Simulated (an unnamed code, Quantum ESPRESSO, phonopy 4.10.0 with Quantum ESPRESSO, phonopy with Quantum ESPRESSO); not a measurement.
**RbCaHBr2 (P4/mmm): what a setting does to phonons from forces**

Which setting is enough for the force constants of RbCaHBr2 (P4/mmm)?

Method: DFT PBEsol, scalar-relativistic, plane waves, PseudoDojo norm-conserving pseudopotentials (first level), in Quantum ESPRESSO 7.5.

The structure was built from a prototype and need not be the compound's stable phase.

## Step 1: Starting point

It takes space group P4/mmm (No. 123, tetragonal). The conventional cell has a = 5.380 Å, b = 5.380 Å, c = 5.380 Å, α = 90.00°, β = 90.00°, γ = 90.00°. Nearest to Rb lie 8 Br at 3.80 Å and 4 H at 3.80 Å. Nearest to Ca lie 4 Br at 2.69 Å and 2 H at 2.69 Å. Br has 2 Ca at 2.69 Å and 4 H at 3.80 Å and 4 Rb at 3.80 Å nearest. Nearest to H lie 2 Ca at 2.69 Å. Farther neighbours and most contacts between anions are not listed.

## Step 2: A probe with smearing

A cheap run with smearing and empty bands tells whether the crystal has a gap, which sets the smearing width and the k meshes later on.

This step: DFT PBEsol, scalar-relativistic, plane waves, PAW; PAW set soft_1 (unnamed code).

input.yaml

```yaml
crystal:
  lattice:
    - [5.38026667, 0.0, 0.0]
    - [0.0, 5.38026667, 0.0]
    - [0.0, 0.0, 5.38026667]
  atoms:
    - { symbol: Rb, position: [0.0, 0.0, 0.0] }
    - { symbol: Ca, position: [0.5, 0.5, 0.5] }
    - { symbol: Br, position: [0.5, 0.0, 0.5] }
    - { symbol: Br, position: [0.0, 0.5, 0.5] }
    - { symbol: H, position: [0.5, 0.5, 0.0] }
kpoints:
  mp_grid: { grid: [4, 4, 4] }
hamiltonian:
  xc: pbesol
  pseudopotentials: { kind: paw, paw: { folder: soft_1 }, xc_functional: pbe }
scf:
  occupations: { method: gaussian, width: 0.1 }
output:
  forces: true
  stress: true
  eigenvalues: true
```

The run is started by

```
dft run input.yaml --threads 2 --pin off --max-ram 5120MiB --backend cpu --events-out ev --progress --plain --runs-dir out
```

Numbers of over 12 decimals in the logs are rounded to 6 here.

Log:

```text
Engine: dft, x86_64-unknown-linux-gnu
Pseudopotentials: kind: paw
Pseudopotential: Rb, paw, valence charge 9, recommended cutoff 420 eV (normal), soft_1/Rb.paw
Pseudopotential: Ca, paw, valence charge 10, recommended cutoff 420 eV (normal), soft_1/Ca.paw
Pseudopotential: Br, paw, valence charge 7, recommended cutoff 420 eV (normal), soft_1/Br.paw
Pseudopotential: H, paw, valence charge 1, recommended cutoff 420 eV (normal), soft_1/H.paw
Functional definition: PBEsol
  exchange = pbesol_x
  correlation = pbesol_c
Crystal: 5 atoms, lattice volume = 155.744 Å³
Basis set: ecut = 420 eV, 2969 PW (Γ), exchange–correlation on 72×72×72 points (8 copies of the dense FFT grid, shifted against one another)
Bands: 22, of which v1, the nominal top of the filled ones, is band 17 counted from 1 (16 counted from 0)
Symmetry: 16 space group operations
[...]
--- Forces (eV/Å), atoms counted from 1 ---
  atom   1  Rb     0.00000000     0.00000000     0.00000000
  atom   2  Ca     0.00000000     0.00000000     0.00000000
  atom   3  Br    -0.00000000    -0.00000000     0.00000000
  atom   4  Br     0.00000000     0.00000000     0.00000000
  atom   5  H      0.00000000     0.00000000     0.00000000
  max |Σ_I F_I| component: 1.18e-30 eV/Å
--- Stress (GPa, compression-positive) ---
        2.938646       0.000000       0.000000
        0.000000       2.938646       0.000000
        0.000000       0.000000      -4.102494
  P = ⅓ Tr σ = 0.5916 GPa (5.916 kbar)
--- Band table (eV; the first three rows and the last of 18) ---
  k-point 0: bands = [... 13 lower, 0.7592, 1.0459, 1.0459, 2.0480, 6.1801, 6.5485, 6.8129, 6.8129, ... 1 higher]
  k-point 1: bands = [... 13 lower, 0.6578, 1.0321, 1.0321, 2.6107, 6.2329, 6.6474, 6.6474, 7.0051, ... 1 higher]
  k-point 2: bands = [... 13 lower, 0.5623, 1.0198, 1.0198, 3.2059, 6.2889, 6.4986, 6.4986, 6.9374, ... 1 higher]
  k-point 17: bands = [... 13 lower, 0.2120, 0.2120, 1.4915, 2.6134, 7.4570, 7.5914, 8.0491, 8.0491, ... 1 higher]
[key lines of the parts left out:]
SCF converged after 8 iterations
Free energy (F): -10505.801884 eV
Fermi energy:    4.693007 eV
```

Run time: 7.9 s. Hardware: 2 threads of AMD EPYC 9R14 (Zen 4), shared host; peak memory 0.53 GiB; 4.7 s of CPU time.

Numbers from this step:

```
pressure          : 0.5916 GPa
gap on the k-mesh : 2.974 eV
volume per atom   : 31.15 Å³
```

A gap of 3.0 eV opens on this mesh, so the crystal is taken as an insulator; the start stands at 0.59 GPa.

## Step 3: Relaxing the cell, Quantum ESPRESSO PBEsol

A level has its own equilibrium cell, which is sought here. Plane waves with PseudoDojo NC potentials: the basis doesn't move with the atoms and converges with the cutoff.

This step: DFT PBEsol, scalar-relativistic, plane waves, PseudoDojo norm-conserving pseudopotentials (Quantum ESPRESSO 7.5).

relax.py

```python
import os
import numpy as np
from ase.io import read, write
from ase.calculators.espresso import Espresso, EspressoProfile
from ase.constraints import FixSymmetry
from ase.optimize import BFGS
from ase.filters import FrechetCellFilter

def calculator(label):
    return Espresso(profile=EspressoProfile(command='mpirun -n 2 pw.x -nk 2', pseudo_dir=os.path.abspath('pseudo')), directory=label,
                    pseudopotentials={'Rb': 'Rb.upf', 'Ca': 'Ca.upf', 'Br': 'Br.upf', 'H': 'H.upf'}, kpts=(4, 4, 4),
                    input_data=dict(ecutwfc=75.0, ecutrho=300.0, occupations='smearing', smearing='gaussian', degauss=0.002, conv_thr=1e-10,
                                    mixing_beta=0.7, electron_maxstep=200, tprnfor=True, tstress=True))

atoms = read('POSCAR')
atoms.set_constraint(FixSymmetry(atoms, symprec=1e-3))
atoms.calc = calculator('relax')
opt = BFGS(FrechetCellFilter(atoms), trajectory='relax.traj')
if not opt.run(fmax=0.002, steps=80):
    raise RuntimeError('relaxation not converged')
print('cell', atoms.cell.cellpar().round(4), 'volume per atom', round(atoms.get_volume() / len(atoms), 4))
```

POSCAR

```
Rb Ca Br H 
 1.0000000000000000
     5.3802666700000001    0.0000000000000000    0.0000000000000000
     0.0000000000000000    5.3802666700000001    0.0000000000000000
     0.0000000000000000    0.0000000000000000    5.3802666700000001
 Rb  Ca  Br  H  
   1   1   2   1
Direct
  0.0000000000000000  0.0000000000000000  0.0000000000000000
  0.5000000000000000  0.5000000000000000  0.5000000000000000
  0.5000000000000000  0.0000000000000000  0.5000000000000000
  0.0000000000000000  0.5000000000000000  0.5000000000000000
  0.5000000000000000  0.5000000000000000  0.0000000000000000
```

The run is started by

```
python relax.py
```

Log:

```text

```

Hardware: 2 MPI ranks.

The run was cut off at its time limit.

No relaxed cell came of it, so the runs below take the starting cell.

## Step 4: Displaced cells, shift 0.001 Å

At the zone centre all cells move alike, so single atoms of the unit cell are moved, by 0.001 Å along the few directions that symmetry leaves unlike. No relaxation ended before, so this is the starting cell.

forces.py

```python
import os
import numpy as np
from ase.io import read, write
from ase.calculators.espresso import Espresso, EspressoProfile
from glob import glob

def calculator(label):
    return Espresso(profile=EspressoProfile(command='mpirun -n 2 pw.x -nk 2', pseudo_dir=os.path.abspath('pseudo')), directory=label,
                    pseudopotentials={'Rb': 'Rb.upf', 'Ca': 'Ca.upf', 'Br': 'Br.upf', 'H': 'H.upf'}, kpts=(4, 4, 4),
                    input_data=dict(ecutwfc=64.0, ecutrho=256.0, occupations='smearing', smearing='gaussian', degauss=0.002, conv_thr=1e-10,
                                    mixing_beta=0.7, electron_maxstep=200, tprnfor=True, tstress=False))

forces = []
for name in sorted(glob('POSCAR-*')):
    atoms = read(name, format='vasp')
    atoms.calc = calculator(name.replace('POSCAR', 'disp'))
    forces.append(atoms.get_forces())
    print(name, 'energy', round(atoms.get_potential_energy(), 6), 'eV  largest force', round(float(abs(forces[-1]).max()), 5), 'eV/A', flush=True)
np.save('forces.npy', np.array(forces))
```

POSCAR is that of step 3.

displace.py

```python
import phonopy
from phonopy.interface.calculator import read_crystal_structure, write_supercells_with_displacements

cell, info = read_crystal_structure('POSCAR', interface_mode='vasp')
ph = phonopy.Phonopy(cell, supercell_matrix=[1, 1, 1], primitive_matrix='P')
ph.generate_displacements(distance=0.001)
write_supercells_with_displacements('vasp', ph.supercell, ph.supercells_with_displacements)
ph.save('phonopy_disp.yaml')
print(len(ph.supercells_with_displacements), 'displaced supercells of', len(ph.supercell), 'atoms')
```

The run is started by

```
python displace.py
python forces.py
```

Log:

```text
POSCAR-001 energy -2664.821481 eV  largest force 0.0003 eV/A
POSCAR-002 energy -2664.82148 eV  largest force 0.0058 eV/A
POSCAR-003 energy -2664.82148 eV  largest force 0.00538 eV/A
POSCAR-004 energy -2664.821481 eV  largest force 0.00063 eV/A
```

Hardware: 2 MPI ranks.

The largest force components lie between 3.0e-4 and 0.0058 eV/Å; forces this small want a tight SCF.

## Step 5: From forces to phonons, shift 0.001 Å

Forces over shifts give the constants, symmetry fills in the rest, and the drift of the forces is removed so that the acoustic modes vanish at Γ.

phonons.py

```python
import numpy as np
import phonopy

ph = phonopy.load('phonopy_disp.yaml', produce_fc=False, is_nac=False)
f = np.load('forces.npy')
ph.forces = f - f.mean(axis=1, keepdims=True)
ph.produce_force_constants()
ph.symmetrize_force_constants()
ph.run_qpoints([[0, 0, 0]])
print('THz', np.round(ph.qpoints.frequencies[0], 3))
ph.set_irreps([0, 0, 0], degeneracy_tolerance=0.05)
ph.show_irreps()
```

The run is started by

```
python phonons.py
```

Log:

```text
THz [-7.033 -0.829 -0.719 -0.719 -0.     0.     0.     1.127  1.238  1.238
  4.973  8.594  8.594 12.328 12.328]

-------------------------------
  Irreducible representations
-------------------------------
q-point: [0. 0. 0.]
Point group: 4/mmm
Point group at q-point: 4/mmm

Original rotation matrices:

     1         2         3         4         5         6
 --------  --------  --------  --------  --------  --------
  1  0  0  -1  0  0   0 -1  0   0  1  0  -1  0  0   1  0  0
  0  1  0   0 -1  0   1  0  0  -1  0  0   0 -1  0   0  1  0
  0  0  1   0  0 -1   0  0  1   0  0 -1   0  0  1   0  0 -1

     7         8         9        10        11        12
 --------  --------  --------  --------  --------  --------
  0  1  0   0 -1  0   1  0  0  -1  0  0   0 -1  0   0  1  0
 -1  0  0   1  0  0   0 -1  0   0  1  0  -1  0  0   1  0  0
  0  0  1   0  0 -1   0  0 -1   0  0  1   0  0 -1   0  0  1

    13        14        15        16
 --------  --------  --------  --------
 -1  0  0   1  0  0   0  1  0   0 -1  0
  0  1  0   0 -1  0   1  0  0  -1  0  0
  0  0 -1   0  0  1   0  0 -1   0  0  1

Transformation matrix:

 1.000  0.000  0.000
 0.000  1.000  0.000
 0.000  0.000  1.000

Rotation matrices after transformation matrix:

     E         i        C4        S4        C2        sgh
 --------  --------  --------  --------  --------  --------
  1  0  0  -1  0  0   0 -1  0   0  1  0  -1  0  0   1  0  0
  0  1  0   0 -1  0   1  0  0  -1  0  0   0 -1  0   0  1  0
  0  0  1   0  0 -1   0  0  1   0  0 -1   0  0  1   0  0 -1

    C4        S4        C2'       sgv      C2''       sgd
 --------  --------  --------  --------  --------  --------
  0  1  0   0 -1  0   1  0  0  -1  0  0   0 -1  0   0  1  0
 -1  0  0   1  0  0   0 -1  0   0  1  0  -1  0  0   1  0  0
  0  0  1   0  0 -1   0  0 -1   0  0  1   0  0 -1   0  0  1

    C2'       sgv      C2''       sgd
 --------  --------  --------  --------
 -1  0  0   1  0  0   0  1  0   0 -1  0
  0  1  0   0 -1  0   1  0  0  -1  0  0
  0  0 -1   0  0  1   0  0 -1   0  0  1

Character table:

  1 (  -7.033): A2u
    ( 1,   0.0) ( 1, 180.0) ( 1,   0.0) ( 1, 180.0) ( 1,   0.0) ( 1, 180.0)
    ( 1,   0.0) ( 1, 180.0) ( 1, 180.0) ( 1,   0.0) ( 1, 180.0) ( 1,   0.0)
    ( 1, 180.0) ( 1,   0.0) ( 1, 180.0) ( 1,   0.0)

  2 (  -0.829): B2u
    ( 1,   0.0) ( 1, 180.0) ( 1, 180.0) ( 1,   0.0) ( 1,   0.0) ( 1, 180.0)
    ( 1, 180.0) ( 1,   0.0) ( 1, 180.0) ( 1,   0.0) ( 1,   0.0) ( 1, 180.0)
    ( 1, 180.0) ( 1,   0.0) ( 1,   0.0) ( 1, 180.0)

  3 (  -0.719): Eu
    ( 2,   0.0) ( 2, 180.0) ( 0,   0.0) ( 0,   0.0) ( 2, 180.0) ( 2,   0.0)
    ( 0,   0.0) ( 0,   0.0) ( 0,   0.0) ( 0,   0.0) ( 0,   0.0) ( 0,   0.0)
    ( 0,   0.0) ( 0,   0.0) ( 0,   0.0) ( 0,   0.0)

  5 (  -0.000): Not found. Try adjusting tolerance value in IRREPS.
    ( 3,   0.0) ( 3, 180.0) ( 1,   0.0) ( 1, 180.0) ( 1, 180.0) ( 1,   0.0)
    ( 1,   0.0) ( 1, 180.0) ( 1, 180.0) ( 1,   0.0) ( 1, 180.0) ( 1,   0.0)
    ( 1, 180.0) ( 1,   0.0) ( 1, 180.0) ( 1,   0.0)

  8 (   1.127): A2u
    ( 1,   0.0) ( 1, 180.0) ( 1,   0.0) ( 1, 180.0) ( 1,   0.0) ( 1, 180.0)
    ( 1,   0.0) ( 1, 180.0) ( 1, 180.0) ( 1,   0.0) ( 1, 180.0) ( 1,   0.0)
    ( 1, 180.0) ( 1,   0.0) ( 1, 180.0) ( 1,   0.0)

  9 (   1.238): Eu
    ( 2,   0.0) ( 2, 180.0) ( 0,   0.0) ( 0,   0.0) ( 2, 180.0) ( 2,   0.0)
    ( 0,   0.0) ( 0,   0.0) ( 0,   0.0) ( 0,   0.0) ( 0,   0.0) ( 0,   0.0)
    ( 0,   0.0) ( 0,   0.0) ( 0,   0.0) ( 0,   0.0)

 11 (   4.973): A2u
    ( 1,   0.0) ( 1, 180.0) ( 1,   0.0) ( 1, 180.0) ( 1,   0.0) ( 1, 180.0)
    ( 1,   0.0) ( 1, 180.0) ( 1, 180.0) ( 1,   0.0) ( 1, 180.0) ( 1,   0.0)
    ( 1, 180.0) ( 1,   0.0) ( 1, 180.0) ( 1,   0.0)

 12 (   8.594): Eu
    ( 2,   0.0) ( 2, 180.0) ( 0,   0.0) ( 0,   0.0) ( 2, 180.0) ( 2,   0.0)
    ( 0,   0.0) ( 0,   0.0) ( 0,   0.0) ( 0,   0.0) ( 0,   0.0) ( 0,   0.0)
    ( 0,   0.0) ( 0,   0.0) ( 0,   0.0) ( 0,   0.0)

 14 (  12.328): Eu
    ( 2,   0.0) ( 2, 180.0) ( 0,   0.0) ( 0,   0.0) ( 2, 180.0) ( 2,   0.0)
    ( 0,   0.0) ( 0,   0.0) ( 0,   0.0) ( 0,   0.0) ( 0,   0.0) ( 0,   0.0)
    ( 0,   0.0) ( 0,   0.0) ( 0,   0.0) ( 0,   0.0)
```

Numbers from this step:

- highest optical zone-centre mode (no LO-TO term): 411.2 cm⁻¹
- lowest optical zone-centre mode: -234.6 cm⁻¹

No LO-TO term; unit eigenvectors of the mass-weighted matrix. Modes at Γ, with each element's share of the kinetic energy (negative means imaginary):

| mode | frequency (cm⁻¹) | Rb % | Ca % | Br % | H % |
| --- | --- | --- | --- | --- | --- |
| 1 | -234.6 | 0 | 38 | 5 | 57 |
| 2 | -27.7 | 0 | 0 | 100 | 0 |
| 3 | -24.0 | 65 | 12 | 22 | 2 |
| 4 | -24.0 | 65 | 12 | 22 | 2 |
| 5 | 0.0 | 30 | 14 | 56 | 0 |
| 6 | 0.0 | 30 | 14 | 56 | 0 |
| 7 | 0.0 | 30 | 14 | 56 | 0 |
| 8 | 37.6 | 68 | 1 | 31 | 0 |
| 9 | 41.3 | 5 | 10 | 84 | 1 |
| 10 | 41.3 | 5 | 10 | 84 | 1 |
| 11 | 165.9 | 2 | 47 | 9 | 43 |
| 12 | 286.7 | 0 | 60 | 38 | 1 |
| 13 | 286.7 | 0 | 60 | 38 | 1 |
| 14 | 411.2 | 0 | 4 | 0 | 96 |
| 15 | 411.2 | 0 | 4 | 0 | 96 |

Displacements in mode 1 (-234.6 cm⁻¹), the largest set to 1:
```
Rb1  0.00  0.00  0.01
Ca2  0.00  0.00 -0.13
Br3  0.00  0.00  0.02
Br4  0.00  0.00  0.02
H5   0.00  0.00  1.00
```

Displacements in mode 4 (-24.0 cm⁻¹), the largest set to 1:
```
Rb1  0.69 -0.47  0.00
Ca2 -0.43  0.29  0.00
Br3 -0.11  0.28  0.00
Br4 -0.40  0.07  0.00
H5  -1.00  0.68  0.00
```

The lowest optical mode at Γ is imaginary, 235i cm⁻¹.

## Step 6: Forces on displaced atoms, shift 0.005 Å

A small shift can drown in the noise of the forces and a large one picks up anharmonic terms, so the shift is scanned. No relaxation ended before, so this is the starting cell.

forces.py is that of step 4.

POSCAR is that of step 4.

displace.py: that of step 4 with these lines changed.

```diff
@@ -5,3 +5,3 @@
 ph = phonopy.Phonopy(cell, supercell_matrix=[1, 1, 1], primitive_matrix='P')
-ph.generate_displacements(distance=0.001)
+ph.generate_displacements(distance=0.005)
 write_supercells_with_displacements('vasp', ph.supercell, ph.supercells_with_displacements)
```

The run is started by

```
python displace.py
python forces.py
```

Log:

```text
POSCAR-001 energy -2664.821478 eV  largest force 0.00149 eV/A
POSCAR-002 energy -2664.821438 eV  largest force 0.02894 eV/A
POSCAR-003 energy -2664.821441 eV  largest force 0.02687 eV/A
POSCAR-004 energy -2664.821478 eV  largest force 0.00313 eV/A
```

Hardware: 2 MPI ranks.

The largest force components lie between 0.0015 and 0.029 eV/Å; forces this small want a tight SCF.

## Step 7: Force constants by phonopy, shift 0.005 Å

phonons.py is that of step 5.

The run is started by

```
python phonons.py
```

Log:

```text
THz [-7.029 -0.831 -0.714 -0.714 -0.    -0.     0.     1.119  1.245  1.245
  4.964  8.59   8.59  12.333 12.333]

-------------------------------
  Irreducible representations
-------------------------------
q-point: [0. 0. 0.]
Point group: 4/mmm
Point group at q-point: 4/mmm

Original rotation matrices:

     1         2         3         4         5         6
 --------  --------  --------  --------  --------  --------
  1  0  0  -1  0  0   0 -1  0   0  1  0  -1  0  0   1  0  0
  0  1  0   0 -1  0   1  0  0  -1  0  0   0 -1  0   0  1  0
  0  0  1   0  0 -1   0  0  1   0  0 -1   0  0  1   0  0 -1

     7         8         9        10        11        12
 --------  --------  --------  --------  --------  --------
[...]
13        14        15        16
 --------  --------  --------  --------
 -1  0  0   1  0  0   0  1  0   0 -1  0
  0  1  0   0 -1  0   1  0  0  -1  0  0
  0  0 -1   0  0  1   0  0 -1   0  0  1

Transformation matrix:

 1.000  0.000  0.000
 0.000  1.000  0.000
 0.000  0.000  1.000

Rotation matrices after transformation matrix:

[...]
0  0  1   0  0 -1   0  0 -1   0  0  1   0  0 -1   0  0  1

    C2'       sgv      C2''       sgd
 --------  --------  --------  --------
 -1  0  0   1  0  0   0  1  0   0 -1  0
  0  1  0   0 -1  0   1  0  0  -1  0  0
  0  0 -1   0  0  1   0  0 -1   0  0  1

Character table:

  1 (  -7.029): A2u
    ( 1,   0.0) ( 1, 180.0) ( 1,   0.0) ( 1, 180.0) ( 1,   0.0) ( 1, 180.0)
    ( 1,   0.0) ( 1, 180.0) ( 1, 180.0) ( 1,   0.0) ( 1, 180.0) ( 1,   0.0)
    ( 1, 180.0) ( 1,   0.0) ( 1, 180.0) ( 1,   0.0)

  2 (  -0.831): B2u
    ( 1,   0.0) ( 1, 180.0) ( 1, 180.0) ( 1,   0.0) ( 1,   0.0) ( 1, 180.0)
[...]
( 1, 180.0) ( 1,   0.0) ( 1,   0.0) ( 1, 180.0)

  3 (  -0.714): Eu
[...]
( 0,   0.0) ( 0,   0.0) ( 0,   0.0) ( 0,   0.0)

  5 (  -0.000): Not found. Try adjusting tolerance value in IRREPS.
[...]
8 (   1.119): A2u
[...]
9 (   1.245): Eu
[...]
11 (   4.964): A2u
[...]
12 (   8.590): Eu
[...]
( 0,   0.0) ( 0,   0.0) ( 0,   0.0) ( 0,   0.0)

 14 (  12.333): Eu
    ( 2,   0.0) ( 2, 180.0) ( 0,   0.0) ( 0,   0.0) ( 2, 180.0) ( 2,   0.0)
    ( 0,   0.0) ( 0,   0.0) ( 0,   0.0) ( 0,   0.0) ( 0,   0.0) ( 0,   0.0)
    ( 0,   0.0) ( 0,   0.0) ( 0,   0.0) ( 0,   0.0)
```

The highest optical mode goes from 411.2 cm⁻¹ in the first run to 411.4 cm⁻¹ in the same cell.

## Step 8: Side by side: Quantum ESPRESSO PBEsol PseudoDojo 64, shift 0.001 A and Quantum ESPRESSO PBEsol PseudoDojo 64, shift 0.005 A

Modes are matched by rank at each shared wavevector, so modes of unlike symmetry can be paired where their order differs.

Worked out from the results:

```yaml
root_mean_square_difference: 0.2 cm⁻¹
largest_difference: 0.31 cm⁻¹
```

Mode numbers are those of the first run; the acoustic modes at Γ are left out. Frequencies side by side, by row:

| q (reciprocal lattice) | mode | Quantum ESPRESSO PBEsol PseudoDojo 64, shift 0.001 A (cm⁻¹) | Quantum ESPRESSO PBEsol PseudoDojo 64, shift 0.005 A (cm⁻¹) |
| --- | --- | --- | --- |
| 0 0 0 | 1 | -234.6 | -234.5 |
| 0 0 0 | 2 | -27.67 | -27.73 |
| 0 0 0 | 3 | -24 | -23.83 |
| 0 0 0 | 4 | -24 | -23.83 |
| 0 0 0 | 8 | 37.59 | 37.31 |
| 0 0 0 | 9 | 41.3 | 41.54 |
| 0 0 0 | 10 | 41.3 | 41.54 |
| 0 0 0 | 11 | 165.9 | 165.6 |
| 0 0 0 | 12 | 286.7 | 286.5 |
| 0 0 0 | 13 | 286.7 | 286.5 |
| 0 0 0 | 14 | 411.2 | 411.4 |
| 0 0 0 | 15 | 411.2 | 411.4 |

The largest difference on the solved modes is 0.31 cm⁻¹, 0.075 % of the first level's highest frequency.

## Step 9: Forces on displaced atoms, shift 0.05 Å

No relaxation ended before, so this is the starting cell.

forces.py is that of step 6.

POSCAR is that of step 6.

displace.py: that of step 6 with these lines changed.

```diff
@@ -5,3 +5,3 @@
 ph = phonopy.Phonopy(cell, supercell_matrix=[1, 1, 1], primitive_matrix='P')
-ph.generate_displacements(distance=0.005)
+ph.generate_displacements(distance=0.05)
 write_supercells_with_displacements('vasp', ph.supercell, ph.supercells_with_displacements)
```

The run is started by

```
python displace.py
python forces.py
```

Log:

```text
POSCAR-001 energy -2664.821179 eV  largest force 0.01502 eV/A
POSCAR-002 energy -2664.817122 eV  largest force 0.29026 eV/A
POSCAR-003 energy -2664.817463 eV  largest force 0.26878 eV/A
POSCAR-004 energy -2664.821145 eV  largest force 0.03122 eV/A
```

The largest force components lie between 0.015 and 0.29 eV/Å.

[end of part 1 of 2]

[Host names and launcher messages were left out of these logs when they were recorded.]

[Logs are printed without paths, hosts, clocks, repeated set-up lines and the standing remarks that a program may print on its own settings, such as how far it seeks lower states.]

[Hosts, paths, dates, database ids (printed as entryN), source tags and the programs' standing remarks are cut or masked in the printed files.]
